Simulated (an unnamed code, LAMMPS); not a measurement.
# A frame of amorphous polyacrylonitrile (as short chains C35N11H39) from 300 K (170 atoms): where an added charge goes, part 2 of 4

Does an extra electron or hole in a frame of amorphous polyacrylonitrile (as short chains C35N11H39) from 300 K (170 atoms) stay spread out, or do the atoms trap it?

unnamed code; Kohn-Sham DFT, PBE+D3(BJ), PAW (set soft_2), plane waves.

The cell: 70 C, 22 N and 78 H. The network of contacts between molecules at the start is that of the classical potential that made the cell. Only the Γ point is sampled, in a cell whose shortest periodic width is 12 Å.

So far. Step 2 (Single point at the start): The r.m.s. force at the start is 0.97 eV/Å. Step 3 (Relaxation): The relaxation converged after 11 steps, 6.47 eV below its start, with a largest force component of 0.035 eV/Å.

### 4. Single point at the relaxed geometry

The electronic structure is read at the final geometry, in a run of its own.

input.yaml

```yaml
crystal:
  lattice:
    - [12.03282, 0.0, 0.0]
    - [0.0, 12.03282, 0.0]
    - [0.0, 0.0, 12.03282]
  atoms:
    - { symbol: C, position: [0.83049, 0.80501, 0.23901] }
    - { symbol: C, position: [0.86609, 0.92669, 0.23898] }
    - { symbol: C, position: [0.93966, 0.95951, 0.33885] }
    - { symbol: C, position: [0.89026, 0.92418, 0.44422] }
    - { symbol: "N", position: [0.85127, 0.89902, 0.52902] }
    - { symbol: C, position: [0.96669, 0.08473, 0.35022] }
    [... 158 atom lines left out ...]
    - { symbol: H, position: [0.15092, 0.26341, 0.85999] }
    - { symbol: H, position: [0.12105, 0.27216, 0.71707] }
    - { symbol: H, position: [0.31511, 0.31659, 0.75877] }
    - { symbol: H, position: [0.33922, 0.18163, 0.92157] }
    - { symbol: H, position: [0.45141, 0.17946, 0.82489] }
    - { symbol: H, position: [0.35098, 0.07106, 0.82447] }
kpoints:
  mp_grid: { grid: [1, 1, 1] }
hamiltonian:
  xc: pbe
  dispersion: d3bj
scf:
  occupations: { method: fermi_dirac, width: 0.05 }
output:
  forces: true
  stress: true
  populations: true
  dos:
    method: { smearing: { sigma: 0.15 } }
    de: 0.1
    projected: { site_lists: { C: [C], H: [H], "N": ["N"] } }
  eigenvalues: true
  write_density: true
  write_potential: true
  volumetric_format: npy
```

Started as:

```console
$ dft run input.yaml --threads 4 --pin off --max-ram 8192MiB --backend cpu --events-out ev --progress --plain --runs-dir out
```

Numbers of over 12 decimals in the logs are rounded to 6 here.

Log:

```text
[...]
Crystal: 170 atoms, lattice volume = 1742.217 Å³
Basis set: ecut = 420 eV, 34049 PW (Γ), exchange–correlation on 162×162×162 points (8 copies of the dense FFT grid, shifted against one another)
Bands: 404, of which v1, the nominal top of the filled ones, is band 234 counted from 1 (233 counted from 0)
Symmetry: 1 space group operations
[...]
k-points: 1
[...]
SCF iter   1: F=—  HF=-27256.371251 eV  |F-HF|=—  |Δ(HF+E_count)|=         —  Δρ=4.98e-3  dr2=9.35e-1  ethr=1.77e-3  ⟨swp⟩=6.0  Hψ=1855  notcnv=0  defer=53
[...]
SCF iter  11: F=-27256.212846 eV  HF=-27256.212846 eV  |F-HF|=3.53e-9  |Δ(HF+E_count)|=   2.91e-8  Δρ=9.97e-7  dr2=2.29e-8  ethr=2.14e-11  ⟨swp⟩=19.0  Hψ=3278  notcnv=0
SCF 1 converged in 11 iterations: F = -27256.212846 eV  dr2 = 2.29e-8
[...]
WARN: The input density's exchange-correlation potential varies sharply where the density is thin. Do not read a vacuum level from v_tot or v_xc, or from such a field of the output density. On a cell that repeats whose density bears no net charge and no dipole along the vacuum's axis use v_es (v_loc + v_h of the components); [...]
SCF converged after 11 iterations
Free energy (F): -27256.212846 eV
[...]
Internal energy: -27256.212846 eV  (E = F + TS)
E sigma→0 (E₀):  -27256.212846 eV
Fermi energy:    1.462203 eV
[...]
--- Forces (eV/Å), atoms counted from 1 ---
  atom   1  C      0.01159191     0.00166979     0.00735412
  atom   2  C     -0.01117430     0.00158465    -0.01094980
  atom   3  C      0.00404470     0.00549061    -0.00877929
  atom   4  C      0.00223570     0.00529362    -0.01328394
  atom   5  N      0.00153387    -0.00075814     0.01006461
  atom   6  C     -0.00650860     0.00087881     0.01292976
  atom   7  C      0.00786668    -0.00056202    -0.02624668
  atom   8  C      0.00214778     0.01461319     0.00680773
  atom   9  N      0.00705726    -0.00800148     0.00482847
  atom  10  C     -0.01347826    -0.01320729     0.00028020
  atom  11  C      0.02389895     0.00255838     0.01455574
  atom  12  C     -0.03660061     0.00159654    -0.02810258
  atom  13  N      0.01816092     0.00336576     0.02189659
  atom  14  C      0.00904100     0.01093195    -0.00469859
[...]
atom 169  H      0.00180494     0.00127449    -0.00189012
  atom 170  H     -0.00051568     0.00677121     0.00253128
  max |Σ_I F_I| component: 1.09e-4 eV/Å
--- Stress (GPa, compression-positive) ---
        0.474312       0.237940       0.056574
        0.237940       0.264871      -0.088734
        0.056574      -0.088734       0.617715
  P = ⅓ Tr σ = 0.4523 GPa (4.523 kbar)
--- Band table (eV) ---
[...]
--- Löwdin populations: 170 sites ---
  site symbol       q [e]
     0      C      4.4584
     1      C      4.2490
     2      C      4.1282
[...]
169      H      0.8332
  spilling = 0.011924 (of n_electrons = 468.000000)
```

Wall time 19 s (4 threads of Intel Xeon Platinum 8488C (Sapphire Rapids), shared host); peak memory 2.2 GiB.

The program notes that the exchange-correlation potential is rough where the density is thin.

Numbers from this run:

| Item | Value |
| --- | --- |
| free energy | -27256.2128 eV |
| free energy per atom | -160.3307 eV/atom |
| SCF cycles | 11 |
| pressure | 0.4523 GPa |
| r.m.s. force component | 0.00772 eV/Å |
| longest force | 0.04617 eV/Å |
| Fermi energy | 1.462 eV |
| gap (highest filled to lowest empty level) | 5.721 eV |
| spilling of the projection | 0.01192 |

Löwdin charges by element and coordination (they lack the spilled electrons, 0.033 e an atom on average):

```csv
element,coordination,atoms,mean charge (e),spread,least,most
C,all,70,-0.0834,0.205,-0.458,0.236
C,2,22,0.198,0.0151,0.172,0.236
C,4,48,-0.212,0.0894,-0.458,-0.122
H,all,78,0.204,0.0186,0.155,0.249
N,all,22,-0.206,0.0168,-0.252,-0.186
```

States in the cell by windows of 1 eV, zero at the Fermi level; the larger projections on atomic orbitals stand beside the total:

| from (eV) | to (eV) | total | C p | N p | H s | C s |
| --- | --- | --- | --- | --- | --- | --- |
| -18 | -17 | 13.6 | 3.2 | 0.5 | 1.3 | 6.2 |
| -17 | -16 | 15.8 | 4.5 | 0.1 | 1.9 | 8.1 |
| -16 | -15 | 10.6 | 3.4 | 0.0 | 1.2 | 5.5 |
| -15 | -14 | 6.8 | 2.6 | 0.0 | 0.6 | 3.3 |
| -14 | -13 | 7.5 | 2.0 | 0.0 | 1.6 | 3.8 |
| -13 | -12 | 21.0 | 8.4 | 0.0 | 3.9 | 8.1 |
| -12 | -11 | 18.3 | 8.3 | 0.0 | 3.3 | 6.1 |
| -11 | -10 | 5.6 | 2.4 | 0.0 | 1.3 | 1.8 |
| -10 | -9 | 16.7 | 11.9 | 0.2 | 2.6 | 1.4 |
| -9 | -8 | 25.5 | 18.7 | 0.4 | 3.8 | 1.8 |
| -8 | -7 | 26.3 | 19.6 | 0.7 | 3.9 | 1.5 |
| -7 | -6 | 37.9 | 25.4 | 2.5 | 7.0 | 1.9 |
| -6 | -5 | 59.6 | 33.1 | 9.5 | 12.1 | 2.0 |
| -5 | -4 | 83.1 | 32.5 | 32.7 | 8.5 | 0.9 |
| -4 | -3 | 73.4 | 34.1 | 28.6 | 7.7 | 0.5 |
| -3 | -2 | 5.0 | 2.5 | 1.7 | 0.6 | 0.0 |
| -2 | 2 | 0.0 | 0.0 | 0.0 | 0.0 | 0.0 |
| 2 | 3 | 5.5 | 2.1 | 1.8 | 0.7 | 0.4 |
| 3 | 4 | 57.2 | 25.3 | 20.1 | 4.6 | 2.7 |
| 4 | 5 | 39.0 | 15.6 | 10.5 | 4.9 | 2.3 |

Between -20 and -18 eV lie 41 more states.

The levels nearest the highest filled one (over half full), pooled over k-points and spins:

```
level less the highest filled one (eV)  occupation
                                -0.267           2
                                -0.175           2
                                -0.141           2
                                -0.123           2
                               -0.0551           2
                                     0           2
                                  5.72           0
                                  5.83           0
                                  5.92           0
                                  5.94           0
                                  6.05           0
                                  6.06           0
```

Electrostatic potential energy in the ac plane at fractional y = 0.267, with atoms of C and N and H within 0.2 Å of it. With pseudopotentials it is smooth inside the atoms' cores, unlike the true potential.

Ten even steps from '0' (-43 eV) to '9' (7 eV), each cell a mean:
```
9999999999999999998656899999999999
9999999999999999999611489999999999
9999747999999999999500389999999999
9999516899999999999976899999964579
9999745787689999999999999999810048
9998644772158999999999999999841269
9995068885478999999999999999988899
9998789998889999998656899999999999
9999999998889999997101689999999999
7689999999999999997313789999999999
1048999999999999997778999999999997
4112589999999999999999999999999998
8300279999999999999999999999999999
9732457899999999999999999999999999
9885001688889999999999999999999999
9886102788999999999999997899999999
8422678899999999999999988899999999
7100589999999998899999899999999999
8643489999999985578999999999999999
9986379999999985103899999999999999
9999999999999984003889999999999999
9999999999999977667889999999999999
9999999977999999998888999999999999
9999999988999999998757899999999999
```
Columns run along a (12.0 Å; values clipped at the 3rd and 97th percentile), rows up along c (12.0 Å). Atoms in or near the plane, at fractional coordinates: C at (0.07, 0.27), C at (0.15, 0.37), C at (0.08, 0.47), C at (0.50, 0.16), N at (0.62, 0.90), H at (0.12, 0.20), C at (0.60, 0.63), C at (0.90, 0.80), H at (0.15, 0.86), H at (0.12, 0.72).

Valence density in the ac plane at fractional y = 0.267, with atoms of C and N and H within 0.2 Å of it. It is the smooth field of the valence electrons, not physical close to the nuclei.

Ten even steps from '0' (0.0 e/Å³) to '9' (3.3 e/Å³), each cell a mean:
```
0000000000000000001243100000000000
0000000000000000001377410000000000
0000121000000000000389510000000000
0000242100000000000133200000012210
0000233111210000000000000000135420
0001342224531000000000000000134310
0002531112320000000000000000001100
0000100001110000001232100000000000
0000000000000000001454210000000000
2210000000000000002443210000000001
6742000000000000001211000000000002
4774200000000000000000000000000001
1455410000000000000000000000000000
0135531000000000000000000000000000
0013554211100000000000000000000000
0013443210000000000000012100000000
1344321000000000000000011100000000
2455310000000001100000000000000000
1235410000000013321000000000000000
0012310000000013543100000000000000
0000000000000013553100000000000000
0000000011000012221100000000000000
0000000132100000000100000000000000
0000000111000000000121000000000000
```
Columns run along a (12.0 Å), rows up along c (12.0 Å). Atoms in or near the plane, at fractional coordinates: C at (0.07, 0.27), C at (0.15, 0.37), C at (0.08, 0.47), C at (0.50, 0.16), N at (0.62, 0.90), H at (0.12, 0.20), C at (0.60, 0.63), C at (0.90, 0.80), H at (0.15, 0.86), H at (0.12, 0.72).

The highest filled and lowest empty levels differ by 5.72 eV (at Γ alone); a semilocal functional tends to put such gaps too low. In a disordered cell it changes from sample to sample, and tail or defect levels can set it. Mean Löwdin charges: C -0.08, H +0.20, N -0.21 e (they miss 1.2 % of the electrons, so they add up to more than the cell's charge).

### 5. An extra electron, atoms held

The electron count changes by one with the atoms held: a vertical process, on a uniform background, with spin and a narrow Fermi–Dirac smearing. Its energy against the neutral cell hangs on the program's zero of potential.

input.yaml

```yaml
crystal:
  lattice:
    - [12.03282, 0.0, 0.0]
    - [0.0, 12.03282, 0.0]
    - [0.0, 0.0, 12.03282]
  atoms:
    [... the 170 atom lines of step 4 ...]
total_charge: -1
kpoints:
  mp_grid: { grid: [1, 1, 1] }
hamiltonian:
  xc: pbe
  dispersion: d3bj
scf:
  occupations: { method: fermi_dirac, width: 0.01 }
  lower_state_search: "off"
output:
  forces: true
  stress: true
  populations: intrinsic
  dos:
    method: { smearing: { sigma: 0.08 } }
    de: 0.1
    projected: { site_lists: { C: [C], H: [H], "N": ["N"] } }
  eigenvalues: true
  write_density: true
  write_potential: true
  volumetric_format: npy
magnetization:
  spin_polarized: true
  initial_magnetization: 1
```

Log:

```text
[...]
Crystal: 170 atoms, lattice volume = 1742.217 Å³
Basis set: ecut = 420 eV, 34049 PW (Γ), exchange–correlation on 162×162×162 points (8 copies of the dense FFT grid, shifted against one another)
Bands: 405, of which v1, the nominal top of the filled ones, is band 235 counted from 1 (234 counted from 0)
Symmetry: 1 space group operations
[...]
k-points: 1
[...]
Starting moments: Σ|m| = 1 μB on 170 of 170 sites
[...]
SCF iter   1: F=—  HF=-27340.092925 eV  |F-HF|=—  |Δ(HF+E_count)|=         —  Δρ=5.94e-2 (↑5.91e-2 ↓5.94e-2)  dr2=2.51e2  dr2_m=6.51e-2  M=1.000 μB ∫|m|=1.021 μB  β_m=1.00  ethr=3.10e-3  ⟨swp⟩=6.0  Hψ=3334  notcnv=0  defer=236
[...]
spin=Collinear: Resta preconditioning applied to the charge; magnetization (m = ρ↑ − ρ↓) channel mixes plain (no charge-response kernel on spin).
SCF iter   2: F=—  HF=-27286.164247 eV  |F-HF|=—  |Δ(HF+E_count)|=         —  Δρ=3.85e-2 (↑3.85e-2 ↓3.85e-2)  dr2=9.86e1  dr2_m=4.71e-2  M=0.792 μB ∫|m|=0.869 μB  β_m=0.30  ethr=3.10e-3  ⟨swp⟩=2.0  Hψ=1411  notcnv=0  defer=309
[...]
SCF iter  10: F=—  HF=-27251.788696 eV  |F-HF|=—  |Δ(HF+E_count)|=   3.06e-3  Δρ=2.38e-4 (↑1.87e-4 ↓2.38e-4)  dr2=1.59e-3  dr2_m=4.86e-4  M=0.974 μB ∫|m|=1.033 μB  β_m=0.30  ethr=1.30e-6  ⟨swp⟩=3.5  Hψ=935  notcnv=0  defer=309
[...]
spin-set hold released at iteration 10 (site moments contracting): the magnetisation degrees of freedom join the quasi-Newton model from the next iteration; the mixer history was flushed
SCF iter  11: F=—  HF=-27251.789172 eV  |F-HF|=—  |Δ(HF+E_count)|=   4.76e-4  Δρ=2.10e-4 (↑2.10e-4 ↓1.66e-4)  dr2=7.29e-4  dr2_m=4.74e-4  M=0.974 μB ∫|m|=1.035 μB  β_m=0.47  ethr=3.40e-7  ⟨swp⟩=2.0  Hψ=974  notcnv=0  defer=309
SCF iter  12: F=—  HF=-27251.789719 eV  |F-HF|=—  |Δ(HF+E_count)|=   5.48e-4  Δρ=1.19e-4 (↑1.19e-4 ↓1.07e-4)  dr2=2.31e-4  dr2_m=1.70e-4  M=0.975 μB ∫|m|=1.037 μB  β_m=0.73  ethr=1.55e-7  ⟨swp⟩=2.5  Hψ=1004  notcnv=0  defer=309
[...]
SCF iter  20: F=-27251.792979 eV  HF=-27251.792979 eV  |F-HF|=1.64e-8  |Δ(HF+E_count)|=   1.42e-8  Δρ=5.62e-7 (↑5.62e-7 ↓3.79e-7)  dr2=2.80e-8  dr2_m=7.69e-10  M=0.973 μB ∫|m|=1.039 μB  β_m=0.61  ethr=1.22e-11  ⟨swp⟩=6.5  Hψ=3926  notcnv=0
SCF iter  21: F=-27251.792979 eV  HF=-27251.792979 eV  |F-HF|=1.41e-9  |Δ(HF+E_count)|=   1.82e-9  Δρ=2.35e-7 (↑2.35e-7 ↓1.01e-7)  dr2=4.01e-9  dr2_m=2.25e-10  M=0.973 μB ∫|m|=1.039 μB  ethr=5.98e-12  ⟨swp⟩=5.0  Hψ=3471  notcnv=0
SCF 1 converged in 21 iterations: F = -27251.792979 eV  dr2 = 4.01e-9
[...]
SCF converged after 21 iterations
Magnetization: 0.9728 μB (234.9864 up, 234.0136 down)
Absolute magnetization: 1.0399 μB (∫|ρ↑−ρ↓|, with the PAW one-centre terms)
[...]
Per-site moments (μB) at R_I (Å): [(3.149622365667952e-5, 0.452106), (7.538257415831001e-5, 0.453070), (0.00010955, 0.454344), (0.000529714, 0.479805), (0.00096489, 0.479805), [...]
Free energy (F): -27251.792979 eV
[...]
Internal energy: -27251.789499 eV  (E = F + TS)
E sigma→0 (E₀):  -27251.791239 eV
Entropy (-TS):   -0.003480 eV (-0.020 meV/atom)
Fermi energy:    4.515183 eV
[...]
Σ components = -27251.792979   (vs F -27251.792979, Δ=0.00e0)
--- Forces (eV/Å), atoms counted from 1 ---
  atom   1  C      0.01890425    -0.01193369     0.00181207
  atom   2  C     -0.01394659     0.01543817    -0.00381053
  atom   3  C     -0.01428032     0.00584263     0.02337567
  atom   4  C      0.02469351     0.02037889    -0.06228955
[...]
atom 170  H      0.01422506    -0.03495577    -0.00469998
  max |Σ_I F_I| component: 1.08e-5 eV/Å
--- Stress (GPa, compression-positive) ---
        0.444742       0.216284       0.087611
        0.216284       0.314070      -0.131082
        0.087611      -0.131082       0.678826
  P = ⅓ Tr σ = 0.4792 GPa (4.792 kbar)
--- Band table (eV) ---
[...]
--- intrinsic populations: 170 sites ---
  site symbol       q [e]    m [muB]
     0      C      4.5276     0.0003
     1      C      4.3012     0.0003
     2      C      4.1805     0.0006
[...]
169      H      0.8475     0.0074
  spilling = 0.000000 (of n_electrons = 469.000000)
```

Wall time 55 s (4 threads); peak memory 3.8 GiB; 3.5 min of CPU time.

An extra electron, atoms held: the energy stands 4.42 eV above that of the reference, with a moment of 0.97 μB.

The levels nearest the highest filled one (over half full), pooled over k-points and spins:

| level less the highest filled one (eV) | occupation |
| --- | --- |
| -6.03 | 1 |
| -6.00 | 1 |
| -5.99 | 1 |
| 0 | 0.963 |
| 0.0709 | 0.021 |
| 0.0761 | 0.013 |
| 0.0972 | 0.002 |
| 0.106 | 0.001 |

Spin density in the ac plane at fractional y = 0.267, with atoms of C and N and H within 0.2 Å of it.

Ten even steps from '0' (-0.06 × 1e-2 e/Å³) to '9' (1.04 × 1e-2 e/Å³), each cell a mean:
```
0000000134321000000000000000000000
0000000111110000000000000000000000
0000000000000000000000000000000000
0000000000000000000000000000000000
0000011000110000000000000000000000
0000011000000000000000000000001100
0000000011000000000000000000000000
0000000012211000000000000000000000
0000000012321000000000000000000000
2100000001110000000000000000000011
8610000000000000000000000000000013
2100000000000000000000000000000001
0133110000000000000000000000000000
0110000000000000000000000000000000
0000000000000000000000012100000000
0000000000000000001000023100000000
0000000000000000001111001000000000
0000000000000000001111000000000000
0000000000000001100111000000000000
0000000000000013300000000000000000
0000000000000002200000000000000000
0000001100000000000000000000000000
0000000015421000000000000000000000
0000000169621000000000000000000000
```
Columns run along a (12.0 Å), rows up along c (12.0 Å). Atoms in or near the plane, at fractional coordinates: C at (0.07, 0.27), C at (0.15, 0.37), C at (0.08, 0.47), C at (0.50, 0.16), N at (0.62, 0.90), H at (0.12, 0.20), C at (0.60, 0.63), C at (0.90, 0.80), H at (0.15, 0.86), H at (0.12, 0.72).

(Continued in part 3 of 4.)

[Logs are printed without paths, hosts, clocks, repeated set-up lines and the standing remarks that a program may print on its own settings, such as how far it seeks lower states.]

[Hosts, paths, dates, database ids (printed as entryN), source tags and the programs' standing remarks are cut or masked in the printed files.]
